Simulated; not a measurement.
**Tc (P6_3/mmc): converging λ and the resistivity**

Aim: find which meshes, smearing and cutoff the coupling and resistivity of Tc (P6_3/mmc) need. The first relaxation steps of the session are not shown, so no cell shown is the starting entry, unless a step says so.

Method: DFT PBE, scalar-relativistic, plane waves, PAW.

**1. The cell after earlier relaxation steps**

It takes space group P6_3/mmc (No. 194, hexagonal). Conventional cell: a = 2.751 Å, b = 2.751 Å, c = 4.403 Å, α = 90.00°, β = 90.00°, γ = 120.00°. Nearest to Tc lie 12 Tc at 2.71 to 2.75 Å.

Structure file:

```cif
data_structure
_symmetry_space_group_name_H-M 'P 1'
_symmetry_Int_Tables_number 1
_cell_length_a 2.7513
_cell_length_b 2.7513
_cell_length_c 4.4034
_cell_angle_alpha 90.000
_cell_angle_beta 90.000
_cell_angle_gamma 120.000
_cell_volume 28.87
loop_
_atom_site_label
_atom_site_type_symbol
_atom_site_fract_x
_atom_site_fract_y
_atom_site_fract_z
_atom_site_occupancy
Tc1 Tc 0.33333 0.66667 0.25000 1
Tc2 Tc 0.66667 0.33333 0.75000 1
```

**2. Relaxing tightly for phonons**

Phonons are second derivatives about the minimum, so the remaining forces must be small: the thresholds are tightened. Earlier relaxation steps are not shown.

input.yaml

```yaml
crystal:
  lattice:
    - [2.7513499427, 0.0, 0.0]
    - [-1.3756749714, 2.3827389451, 0.0]
    - [0.0, 0.0, 4.4033544208]
  atoms:
    - { symbol: Tc, position: [0.3333333333, 0.6666666667, 0.25] }
    - { symbol: Tc, position: [0.6666666667, 0.3333333333, 0.75] }
kpoints:
  mp_grid: { grid: [12, 12, 8] }
hamiltonian:
  xc: pbe
scf:
  occupations: { method: methfessel_paxton, width: 0.2 }
output:
  forces: true
  stress: true
  eigenvalues: true
relax:
  adjacent_minimum: "off"
  f_tol: 0.001
  max_steps: 60
  cell: { stress_tol: 0.01 }
```

Launch:

```bash
$ dft run input.yaml --threads 4 --pin off --max-ram 10240MiB --backend cpu --events-out ev --progress --plain --runs-dir out
```

Numbers of over 12 decimals in the logs are rounded to 6 here.

The program printed:

```text
[the first part of the log is left out]
  E_hartree    = 644.922200
  E_xc         = -479.034540
  E_vxc        = -589.984615  (∫ρ·V_xc dr)
  E_paw        = -6556.516713  (= ΣΔE_a)
  E_vpaw       = -240.629810  (= ΣTr[D̂ρ^β])
  E_aug_tail   = -0.000060  (compensation charges beyond the density's cutoff)
  E_ewald      = -3843.192313
  E_smearing   = -0.000187  (= −TS)
  E_closure    = 0.000000  (closes the sum)
  Σ components = -10796.085559   (vs F -10796.085559, Δ=0.00e0)
--- Forces (eV/Å), atoms counted from 1 ---
  atom   1  Tc    -0.00000000    -0.00000000     0.00000000
  atom   2  Tc     0.00000000     0.00000000     0.00000000
  max |Σ_I F_I| component: 9.25e-18 eV/Å
--- Stress (GPa, compression-positive) ---
       -0.000369      -0.000000       0.000000
       -0.000000      -0.000369       0.000000
        0.000000       0.000000       0.001103
  P = ⅓ Tr σ = 0.0001 GPa (0.001 kbar)
--- Band table (eV; the first three rows and the last of 95) ---
  k-point 0: bands = ["-44.6475", "-44.4129", "-17.2523", "-16.1771", "-16.1771", "-15.9932", "-15.9932", "-15.9480", "14.8705", "16.7682", "20.6079", "20.6079", "20.6994", "21.3215", "21.3215", "22.0028", "22.0028", "23.8155", "24.6466"]
  k-point 1: bands = ["-44.6387", "-44.4220", "-17.2052", "-16.1701", "-16.1701", "-16.0005", "-16.0002", "-16.0002", "15.0416", "16.8202", "20.5207", "20.5207", "20.6083", "21.2192", "21.2192", "22.2328", "22.2328", "23.3121", "24.6579"]
  k-point 2: bands = ["-44.6137", "-44.4478", "-17.0702", "-16.1504", "-16.1504", "-16.1488", "-16.0203", "-16.0203", "15.5222", "16.9429", "20.3825", "20.3956", "20.3956", "20.9711", "20.9711", "22.1753", "22.7645", "22.7645", "24.6204"]
  k-point 94: bands = ["-44.3805", "-44.3805", "-16.9896", "-16.9896", "-16.7120", "-16.7120", "-16.1800", "-16.1800", "18.3493", "18.3493", "18.8997", "18.8997", "20.3812", "20.3812", "22.0497", "22.0497", "24.7138", "24.7138", "31.3940"]
--- Relaxed structure (3 steps of the walk, 2 accepted, 1 SCFs on fresh bases) ---
  F+E_penalty+E_count = -10796.08555894 eV   max|allowed force component| = 3.701e-17 eV/Å   (the final SCF, on the basis selected at the relaxed cell)
  cell:  # Å, volume = 28.8629 Å³
    - [2.751168, 2.8865657391503718e-11, 0]
    - [-1.375584, 2.382582, 0]
    - [0, 0, 4.403266]
  atoms:
    - { symbol: Tc, position: [0.333333, 0.666667, 0.25] }
    - { symbol: Tc, position: [0.666667, 0.333333, 0.750000] }
```

Elapsed: 3.3 s, on 4 threads of Arm Neoverse V2, shared host; peak memory 0.36 GiB.

Little changed from the start: no atom moved by 0.005 Å and no cell edge by 0.1 %.

Numbers from this step:

- pressure: 1.22e-4 GPa
- volume per atom: 14.43 Å³
- metallic on mesh: yes
- gap on the k-mesh: 0 eV

The largest force is now zero by symmetry and the largest stress component 0.0011 GPa, small enough for phonons.

**3. Resistivity: k mesh 15×15×8**

In the harmonic theory a mass change moves the frequencies and leaves λ of an element unchanged.

input.yaml

```yaml
crystal:
  lattice:
    - [2.7511682859, 0.0, 0.0]
    - [-1.375584143, 2.3825816256, 0.0]
    - [0.0, 0.0, 4.4032657844]
  atoms:
    - { symbol: Tc, position: [0.3333333333, 0.6666666667, 0.25] }
    - { symbol: Tc, position: [0.6666666667, 0.3333333333, 0.75] }
kpoints:
  mp_grid: { grid: [15, 15, 8] }
hamiltonian:
  xc: pbe
scf:
  occupations: { method: methfessel_paxton, width: 0.2 }
output:
  eigenvalues: true
phonons:
  method: dfpt
  qmesh: [3, 3, 2]
  temperatures: { t_max: 1000, t_step: 50 }
  qpath:
    path:
      - [[0.0, 0.0, 0.0], [0.5, 0.0, 0.0], [0.33333333, 0.33333333, 0.0], [0.0, 0.0, 0.0], [0.0, 0.0, 0.5], [0.5, 0.0, 0.5], [0.33333333, 0.33333333, 0.5], [0.0, 0.0, 0.5]]
      - [[0.5, 0.0, 0.5], [0.5, 0.0, 0.0]]
      - [[0.33333333, 0.33333333, 0.5], [0.33333333, 0.33333333, 0.0]]
    npoints: 10
  electrical_resistivity:
    mesh: [18, 18, 8]
    temperatures: [20.0, 50.0, 80.0, 100.0, 150.0, 200.0, 273.0, 300.0, 400.0, 500.0, 600.0, 800.0]
  superconductivity: { mesh: [18, 18, 8], eliashberg_equations: false }
  masses: [{ species: Tc, mass: 97.907 }]
```

The program printed:

```text
[...]
Crystal: 2 atoms, lattice volume = 28.863 Å³
Basis set: ecut = 500 eV, 713 PW (Γ), exchange–correlation on 48×48×72 points (8 copies of the dense FFT grid, shifted against one another)
Bands: 19, of which v1, the nominal top of the filled ones, is band 15 counted from 1 (14 counted from 0)
Symmetry: 24 space group operations
k-points: 135 of 1800
[...]
SCF iter   1: F=—  HF=-10796.380842 eV  |F-HF|=—  |Δ(HF+E_count)|=         —  Δρ=5.49e-2  dr2=8.50e-1  ethr=3.10e-3  ⟨swp⟩=4.8  Hψ=11098  notcnv=0
[...]
SCF iter   8: F=-10796.086607 eV  HF=-10796.086607 eV  |F-HF|=3.64e-12  |Δ(HF+E_count)|=  3.64e-12  S|Δr|=    0.00e0  Δρ=5.05e-8  dr2=5.02e-13  ethr=1.00e-12  ⟨swp⟩=5.5  Hψ=10607  notcnv=0
the search or the solves at the SCF's close seem to have found levels that the self-consistency loop had missed (the run counts 1). By its estimate they hold under 1e-12 electrons; where the run keeps them, the occupations were computed again with them
SCF 1 converged in 8 iterations: F = -10796.086607 eV  dr2 = 5.02e-13
[...]
NSCF: frozen V_eff on 135 k-points
[...]
DFPT response loops at q = (0, 0, 0) (fractional): preconditioner auto → Kerker (q_TF=auto, 2.746 Å⁻¹) (partly filled bands, converged f_vac=0.000); β = 1.00, the filter's whole step (`scf.mixing.beta` (0.50) is not read by the response loops under this deck's `scf.mixing.preconditioner`; to damp them name `kerker` or `kerker_dos`, under which they read `scf.mixing.beta`, and type it under 1.00, their step now; both keys bind the ground state too); Broyden in place of MSR1
[...]
SCF iter   1: F=—  HF=-10796.380842 eV  |F-HF|=—  |Δ(HF+E_count)|=         —  Δρ=5.49e-2  dr2=8.50e-1  ethr=3.10e-3  ⟨swp⟩=4.8  Hψ=11098  notcnv=0
[...]
SCF iter   8: F=-10796.086607 eV  HF=-10796.086607 eV  |F-HF|=0.00e0  |Δ(HF+E_count)|=  3.64e-12  S|Δr|=    0.00e0  Δρ=5.10e-8  dr2=5.12e-13  ethr=1.00e-12  ⟨swp⟩=2.9  Hψ=5728  notcnv=0
SCF 2 converged in 8 iterations: F = -10796.086607 eV  dr2 = 5.12e-13
[...]
SCF converged after 8 iterations
Stability not checked: this state was not tested for a lower state beside it, because cold or Methfessel-Paxton smearing, or corrected tetrahedra, fill the levels in a way that the test cannot read (fill_not_monotonic; see scf.lower_state_search)
Free energy (F): -10796.086607 eV
[...]
Internal energy: -10796.089776 eV  (E = F + TS)
E sigma→0 (E₀):  -10796.087399 eV
Entropy (-TS):   0.003170 eV (1.585 meV/atom)
Fermi energy:    22.129391 eV
[...]
--- Band table (eV; the first three rows and the last of 135) ---
  k-point 0: bands = [... 11 lower, 20.6062, 20.6986, 21.3196, 21.3196, 22.0021, 22.0021, 23.8160, 24.6458]
  k-point 1: bands = [... 11 lower, 20.5191, 20.6075, 21.2174, 21.2174, 22.2320, 22.2320, 23.3125, 24.6571]
  k-point 2: bands = [... 11 lower, 20.3941, 20.3941, 20.9695, 20.9695, 22.1756, 22.7635, 22.7635, 24.6195]
  k-point 134: bands = [... 11 lower, 18.8994, 20.3795, 20.3795, 22.0484, 22.0484, 24.7129, 24.7129, 31.3931]
--- Phonons (Γ-DFPT): 2 representative perturbations + reference (Σ response iterations 8) ---
  ASR residual: 9.190e-5 → 0.000e0 eV/Å²; symmetrization residual: 7.127e-10 eV/Å²
  ASR residual per site (eV/Å²): 9.19e-5 9.19e-5
  Γ frequencies (cm⁻¹): 0.00 0.00 0.00 75.68 125.65 125.65
--- Phonons (arbitrary-q DFPT): 6 irreducible q on the 3×3×2 mesh ---
  q = [0.0000, 0.0000, 0.0000] (star 1, of the zone-centre solve; hermiticity 2.51e-10, symmetrization 1.25e-10): 0.00 0.00 0.00 75.68 125.65 125.65
  q = [0.0000, 0.0000, -0.5000] (star 1, 2 solved perturbations in 455 linear systems a pass and spin channel, the states on 320 of 1800 k-point pairs; hermiticity 3.47e-9, symmetrization 1.74e-9): 98.08 98.08 98.08 98.08 204.00 204.00
  q = [0.0000, 0.3333, 0.0000] (star 6, 3 solved perturbations on 600 of 1800 k-point pairs; hermiticity 8.10e-9, symmetrization 5.28e-10): 109.96 119.13 144.68 174.26 200.70 210.78
[...]
sum rule: each row above includes the acoustic sum rule's correction from the zone centre's row sums; it moved no ω² by more than (0.51 cm⁻¹)²
  mesh force constants: q→R imaginary residual 0.00e0; ASR residual 9.190e-5 → 0.000e0 eV/Å²; symmetrization residual 8.882e-15 eV/Å²
  interpolated dispersion: 93 rows × 6 modes
  density of states and harmonic sums: on the 27×27×14 q-mesh, interpolated from the force constants of a 3×3×2 supercell (no non-analytic term)
  largest difference from the sums on the solved wave vectors: F 1.77e-2 eV, S 3.20e-5 and C_V 1.43e-5 eV/K
  zero-point energy: 0.059551 eV/cell   skipped modes (ω ≤ 0): 3   left out of the sums: 4.90e-5 of the cell's modes: C_V's classical limit lies that fraction below 3 k_B per atom; for a crystal, a wire or a layer, F and S can be off by more, and a phonons.interpolated_qmesh denser along its periods is the remedy for the sampling
--- Electrical resistivity: potentials and phonons of a 3×3×2 supercell ---
  scattering by harmonic phonons alone, with no dipole-dipole term; scattering by other electrons, impurities, surfaces and spin disorder is left out, and so is spin–orbit coupling
  the resistivity is that of a variational response, whose dependence on the energy is improved iteratively
  at the Fermi level of each mesh (of a tensor a third of its trace):
           mesh   spin    states/(eV spin)  plasma energy (eV)         λ      λ_tr    ħω_log (meV)
        18×18×8                     0.9418              8.0960    0.9614    0.9017          16.498
          9×9×4                     0.9837              8.1908    1.0195    0.9905          15.882
  resistivity on the deck's mesh, µΩ·cm:
     T (K)       trace/3  mesh converged            xx            yy            zz    lowest order   relaxation time
     20.00     1.3811e-2              no     1.5460e-2     1.5460e-2     1.0513e-2       3.2880e-2         1.7772e-2
     50.00     6.4458e-1              no     7.0522e-1     7.0522e-1     5.2332e-1       9.0988e-1         6.8227e-1
     80.00      2.2772e0              no      2.5069e0      2.5069e0      1.8178e0        2.6969e0          2.3591e0
    100.00      3.5712e0              no      3.9482e0      3.9482e0      2.8171e0        4.0196e0          3.6753e0
    150.00      6.8161e0              no      7.5774e0      7.5774e0      5.2934e0        7.3132e0          6.9619e0
    200.00      9.9117e0              no      1.1038e1      1.1038e1      7.6584e0        1.0499e1          1.0096e1
    273.00      1.4258e1              no      1.5887e1      1.5887e1      1.1001e1        1.5030e1          1.4501e1
    300.00      1.5839e1              no      1.7647e1      1.7647e1      1.2223e1        1.6688e1          1.6104e1
    400.00      2.1646e1              no      2.4102e1      2.4102e1      1.6735e1        2.2811e1          2.1991e1
    500.00      2.7428e1              no      3.0511e1      3.0511e1      2.1264e1        2.8941e1          2.7854e1
    600.00      3.3208e1              no      3.6899e1      3.6899e1      2.5825e1        3.5089e1          3.3712e1
    800.00      4.4757e1              no      4.9616e1      4.9616e1      3.5040e1        4.7410e1          4.5413e1
  mean free path at 20 K (of a tensor a third of its trace): 5575 nm by what each carries, 3707 by the Fermi surface alone
  Hall coefficient in a weak field at 20 K (a third of the trace): 2.183e-10 m³/C (as a tensor it moves by 36.6 % between the two finest meshes); by each state's relaxation time: 2.467e-10 m³/C; by a constant relaxation time: 1.233e-10 m³/C
[...]
the resistivity times a path that all electrons share, by the Fermi surface of the deck's mesh alone (a third of the trace): 5.137e-16 Ω·m²
  not converged in the mesh (λ; λ_tr; the resistivity at 20 K by 119.98 %; the resistivity at 50 K by 54.98 %; the resistivity at 80 K by 50.52 %; the resistivity at 100 K by 49.42 %; the resistivity at 150 K by 47.42 %; the resistivity at 200 K by 46.33 %; the resistivity at 273 K by 44.77 %; the resistivity at 300 K by 44.10 %; the resistivity at 400 K by 42.18 %; the resistivity at 500 K by 40.32 %; the resistivit [...]
  vibrations of 18 cells: unjudged by the run; compare a larger repeat
  the changes of the potential over all sites missed a rigid shift's by 0.00 % (the site terms' by 0.04 %)
--- Superconductivity: potentials and phonons of a 3×3×2 supercell ---
  pairing by harmonic phonons, in the closed forms alone; spin fluctuations are left out, and so is spin–orbit coupling
           mesh         λ    ħω_log (meV)  μ* declared at (meV)
        18×18×8    0.9614          16.498               18.451
          9×9×4    1.0195          15.882               18.299
  λ by the species' shares of the modes' patterns: Tc 0.9614
  transition temperature on the deck's mesh (K), isotropic and anisotropic, restricted to the Fermi surface (FSR) and over the full bandwidth (FBW), and the last with the density of states resolved in a narrower window:
        μ*   McMillan   Allen–Dynes      iso. FSR      iso. FBW    aniso. FSR    aniso. FBW  narrow window
      0.08     13.812        14.684             -             -             -             -              -
      0.10     12.530        13.251             -             -             -             -              -
      0.12     11.276        11.870             -             -             -             -              -
      0.13     10.661        11.200             -             -             -             -              -
      0.14     10.055        10.543             -             -             -             -              -
      0.16      8.873         9.272             -             -             -             -              -
      0.20      6.658         6.917             -             -             -             -              -
  not judged without the Eliashberg equations: between neighbouring meshes, the two finest first, λ moves by 6.04 %
  vibrations of 18 cells: unjudged by the run; compare a larger repeat
[...]
```

The job ended after 5.8 min (4 threads; peak memory 2.3 GiB; 22 min of CPU time).

This step gave:

* zero point energy: 0.05955 eV/cell
* share of imaginary modes in the plain interpolation between solved wavevectors: 0
* highest frequency, solved or plainly interpolated: 237.4 cm⁻¹
* Debye temperature (second moment): 308 K
* resistivity at 300 K: 15.84 μΩ cm, mean of the axes
* coupling constant λ: 0.9614
* density of states at the Fermi level: 0.9418 states/eV a spin and cell
* log mean phonon energy ħω_log: 16.5 meV
* transport coupling constant λ_tr: 0.8562, 0.8562, 0.9928 (xx, yy, zz)
* Drude plasma energy: 7.417, 7.417, 9.306 eV (xx, yy, zz)
* resistivity times mean free path: 5.815, 5.815, 3.783 × 10⁻¹⁶ Ω m² (xx, yy, zz)
* second-moment phonon energy ħω₂: 18.45 meV
* coupling λ by branch: 0.229, 0.186, 0.165, 0.175, 0.0949, 0.111 (branches by rank of frequency)

Solved on the 3×3×2 mesh alone; all other wavevectors are interpolated. The phonon branches at the labelled points (cm⁻¹):

```tsv
point	branch 1	branch 2	branch 3	branch 4	branch 5	branch 6
Γ	0	0	0	76	126	126
halfway	94	97	138	144	165	186
M	122	139	150	203	228	236
halfway	147	153	169	197	226	231
K	168	181	181	190	224	224
halfway	114	116	148	151	180	194
Γ	0	0	0	76	126	126
halfway	56	56	120	120	142	156
A	98	98	98	98	204	204
halfway	129	129	152	152	199	199
L	111	111	154	154	233	233
halfway	83	83	172	172	226	226
H	36	36	194	194	215	215
halfway	137	137	153	153	200	200
A	98	98	98	98	204	204
jump to L	111	111	154	154	233	233
halfway	104	146	153	169	229	237
M	122	139	150	203	228	236
jump to H	36	36	194	194	215	215
halfway	128	128	179	195	221	221
K	168	181	181	190	224	224
```

The phonon branches as a text plot (rows in cm⁻¹):

```
    232 |       ****                      ***            ****
    223 |      ** ******                 *   **  *            ***
    213 |     *         *               *      ** *          *
    203 |    ** ***      *        ******           * ****   *
    193 |    * *   ***                        ***   *      * ****
    183 |     *     *****        *           *   *            * *
    173 |   *      ** * * *                       *       *    *
    163 |    *    * **** * *                *                   *
    153 |  *    ****   * **           ** ***       **    ****
    143 | *  *** **     * * *           *                 ***  *
    134 |* **  **        *****  *    ****          * *   *
    124 |** * * **         * ****        *          * *     *
    114 |    ***           *    **  **    *          *     *
    104 |  * *                    ***      *      *   ** **   *
     94 | *               * *  *  *         *           *
     84 |*  *               **
     74 | *                *  *  *           *   *
     64 |  *                   *                             *
     54 |                   *                   *
     45 | *                 **  *             *
     35 |*                                     *
     25 |*                   * *
     15 |
      5 |                     *
         Γ      M    K        Γ   A       L    H       A|L M|H  K
```

The Eliashberg function α²F has structure finer than the step of the table below, so its rows give means over 1 meV, whole bins alone (the curve runs from 0.115 to 29.3 meV). Peaks (meV: height): α²F 19.2: 0.916, 27.7: 0.818; α²F tr 19.2: 0.886, 27.7: 0.834.

The Eliashberg function α²F by phonon energy; means over each step:

```tsv
phonon energy (meV)	α²F	α²F tr
2	9.1e-5	4.4e-6
3	5.5e-4	1.3e-4
4	0.00162	5.1e-4
5	0.00602	0.00347
6	0.0217	0.0146
7	0.0433	0.0302
8	0.0664	0.0476
9	0.0963	0.0716
10	0.135	0.106
11	0.189	0.159
12	0.253	0.223
13	0.332	0.298
14	0.433	0.393
15	0.537	0.498
16	0.577	0.538
17	0.581	0.573
18	0.588	0.595
19	0.838	0.806
20	0.552	0.555
21	0.429	0.430
22	0.379	0.373
23	0.321	0.314
24	0.274	0.261
25	0.227	0.229
26	0.267	0.282
27	0.550	0.560
28	0.635	0.632
```

Resistivity, by row:

```tsv
T (K)	ρ_xx (μΩ cm)	ρ_yy	ρ_zz	ρ by Ziman's lowest order, mean	ρ by relaxation times, mean	within 2 % of the coarser mesh
20	0.01546	0.01546	0.01051	0.03288	0.01777	no
50	0.7052	0.7052	0.5233	0.9099	0.6823	no
80	2.507	2.507	1.818	2.697	2.359	no
100	3.948	3.948	2.817	4.02	3.675	no
150	7.577	7.577	5.293	7.313	6.962	no
200	11.04	11.04	7.658	10.5	10.1	no
273	15.89	15.89	11	15.03	14.5	no
300	17.65	17.65	12.22	16.69	16.1	no
400	24.1	24.1	16.73	22.81	21.99	no
500	30.51	30.51	21.26	28.94	27.85	no
600	36.9	36.9	25.83	35.09	33.71	no
800	49.62	49.62	35.04	47.41	45.41	no
```

Some points of the scattering mesh along the symmetry lines, up to three branches each (those of largest λ), at most 39 rows; the frequencies are those of the scattering step, which can differ from the solved and plainly interpolated ones; single rows converge slowly. Mode couplings:

```tsv
q1	q2	q3	branch	ħω (meV)	λ_q	half width (meV)
0.4444	0.1111	0	1	16.68	0.306	0.252
0.4444	0.1111	0	3	19.78	0.192	0.222
0.4444	0.1111	0	5	28.16	0.126	0.295
0.2222	0.2222	0	3	20.43	0.193	0.239
0.2222	0.2222	0	4	21.75	0.251	0.351
0.2222	0.2222	0	5	26.2	0.142	0.289
0	0	0.125	4	13.11	0.603	0.307
0	0	0.125	5	15.41	0.296	0.208
0	0	0.125	6	15.41	0.296	0.208
0.1667	0	0.5	1	14.22	0.0961	0.0575
0.1667	0	0.5	2	14.22	0.0961	0.0575
0.1667	0	0.5	3	16.75	0.0811	0.0673
0.3889	0.2222	0.5	1	8.01	1.43	0.272
0.3889	0.2222	0.5	2	8.01	1.43	0.272
0.3889	0.2222	0.5	3	22.62	0.157	0.238
0.1667	0.1667	0.5	1	16.96	0.121	0.103
0.1667	0.1667	0.5	2	16.96	0.121	0.103
0.1667	0.1667	0.5	3	19.01	0.108	0.115
0.5	0	0.375	1	12.23	0.257	0.114
0.5	0	0.375	2	17.16	0.213	0.186
0.5	0	0.375	3	18.7	0.138	0.143
0.3333	0.3333	0.5	1	4.45	4.34	0.254
0.3333	0.3333	0.5	2	4.45	4.34	0.254
0.3333	0.3333	0.5	3	24.12	0.131	0.226
0.3333	0.3333	0	1	20.77	0.128	0.164
0.3333	0.3333	0	2	22.43	0.0936	0.139
0.3333	0.3333	0	4	23.6	0.167	0.275
```

(Part 1 of 6 ends here.)

[Logs are printed without paths, hosts, clocks, repeated set-up lines and the standing remarks that a program may print on its own settings, such as how far it seeks lower states.]

[Hosts, paths, dates, database ids (printed as entryN), source tags and the programs' standing remarks are cut or masked in the printed files.]
